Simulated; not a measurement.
## black phosphorene bilayer, AB: dipole of the cell against applied field, fitted and tested on a withheld row

System: black phosphorene bilayer, AB, 8 P in the cell. Cell as run: a = 4.320, b = 3.306, c = 25.238 Å, angles 90.0, 90.0, 90.0°, 8 atoms. From the study “Black phosphorene bilayer (AB) in a perpendicular field”.

Method: plane-wave DFT, PBE-D3(BJ), built-in PAW; response to a field along the normal, atoms held. The program's warnings: xc potential rough in thin density. Semilocal functionals give gaps that are too small, and excitons are not included.

Results; the value marked ? is withheld:

| applied field (V/Å) | dipole of the cell (e·Å) |
| --- | --- |
| -0.4 | ? |
| -0.3 | -0.2213 |
| -0.2 | -0.1475 |
| -0.1 | -0.0737 |
| -0.05 | -0.0369 |
| 0 | 0.0000 |
| 0.05 | 0.0369 |
| 0.1 | 0.0737 |
| 0.2 | 0.1475 |
| 0.3 | 0.2213 |
| 0.4 | 0.2953 |

What dipole of the cell should the row at applied field = -0.4 V/Å hold? Fit a suitable law to the other rows.

**Law.** In a weak field the induced dipole is proportional to the field, so the points should lie on a straight line whose intercept is the permanent dipole. In symbols, p = c0 + c1 F, with dipole of the cell in e·Å.

**Fit.** Least squares on 10 rows: the means are 0.04 for F and 0.02953 for the value; the sums about the means are Sxx = 0.429 and Sxy = 0.316518. So c1 = Sxy/Sxx = 0.737804 and c0 = 0.02953 − c1 × 0.04 = 1.7832e-5.

| applied field (V/Å) | computed | fit | computed − fit |
| --- | --- | --- | --- |
| -0.3 | -0.2213 | -0.22132 | 0.00002 |
| -0.2 | -0.1475 | -0.14754 | 0.00004 |
| -0.1 | -0.0737 | -0.07376 | 0.00006 |
| -0.05 | -0.0369 | -0.03687 | -0.00003 |
| 0 | 0.0000 | 0.00002 | -0.00002 |
| 0.05 | 0.0369 | 0.03691 | -0.00001 |
| 0.1 | 0.0737 | 0.07380 | -0.00010 |
| 0.2 | 0.1475 | 0.14758 | -0.00008 |
| 0.3 | 0.2213 | 0.22136 | -0.00006 |
| 0.4 | 0.2953 | 0.29514 | 0.00016 |

The slope, 0.738 e Å²/V, is the response of the cell; times 14.40 eV Å it is a polarisability volume α of 10.6 Å³. Over the cell's area of 14.28 Å², 4πα/A = 9.35 Å, which in a slab model is d (1 − 1/ε).

**Prediction.** At applied field = -0.4 V/Å the law predicts -0.29510 e·Å. The computed value is -0.2953 e·Å, 0.00020 below the prediction (0.1 % of it). The row lies beyond the fitted rows, so this is an extrapolation. The miss is 2.7 times the rms residual of the fit, 0.00007.

Wall times in the study that this comes from, which may hold more runs than are used here (PBE-D3(BJ), P, 8 atoms, k-mesh 10×14×1, cutoff 420 eV), all on 2 threads of Intel Xeon at 2.50GHz (Skylake/Cascade Lake), shared host:

| run | runs | wall time |
| --- | --- | --- |
| SCF, bands and DOS | 1 | 90 s |
| SCF and bands | 10 | 88 to 98 s each |

[Hosts, paths, dates, database ids (printed as entryN), source tags and the programs' standing remarks are cut or masked in the printed files.]

[Maps of the electrostatic potential energy from the program leave out the sawtooth potential of an applied field or a dipole correction, so their vacuum need not be flat; planar profiles and work functions include it.]
